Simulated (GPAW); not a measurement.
Planning a run of GPAW 26.7.0 on SnI2 (1T monolayer). The input:

```python
import json
import numpy as np
from gpaw.mpi import world
from gpaw.response.g0w0 import G0W0

gw = G0W0('full.gpw',
    filename='gw',
    kpts=[0, 2],
    bands=(12, 16),
    ecut=30,
    nbands=89,
    truncation='2D',
    integrate_gamma='sphere',
    q0_correction=True,
    frequencies={'type': 'nonlinear', 'domega0': 0.15, 'omega2': 15.0},
    eta=0.1,
    nblocksmax=True)
gw.calculate()
res = {mode: {k: v for k, v in r.items() if k != 'sigma_eskwn'}
       for mode, r in gw.all_results.items()}

if world.rank == 0:
    with open('result.json', 'w') as f:
        json.dump(res, f, default=lambda x: x.tolist())
```

```sh
mpirun -n 16 gpaw python run.py
```

The stored states that it reads are on a 9×9×1 mesh. The cell holds 3 atoms: 1 Sn and 2 I. Cell: a = 4.389 Å, b = 4.389 Å, c = 14.400 Å, α = 90.0°, β = 90.0°, γ = 120.0°. Vacuum lies along c.

Question: Estimate wall time and host memory on 16 MPI ranks of Arm Neoverse V2, shared host.

It took 97 s; on shared hardware allow 49 s to 3.2 min. Peak host memory was 7.1 GiB.

The screening grows as filled bands × empty bands × pairs of k points, times the square of the screening basis for the matrix.

[Paths, hosts, dates, memory and timing lines, banners, echoed tables and standing remarks are left out of the program output.]

[Logs are printed without paths, hosts, clocks, repeated set-up lines and the standing remarks that a program may print on its own settings, such as how far it seeks lower states.]

[Runs of the session that timed out or met a known fault of the program may be left out.]

[Hosts, paths, dates, database ids (printed as entryN), source tags and the programs' standing remarks are cut or masked in the printed files.]
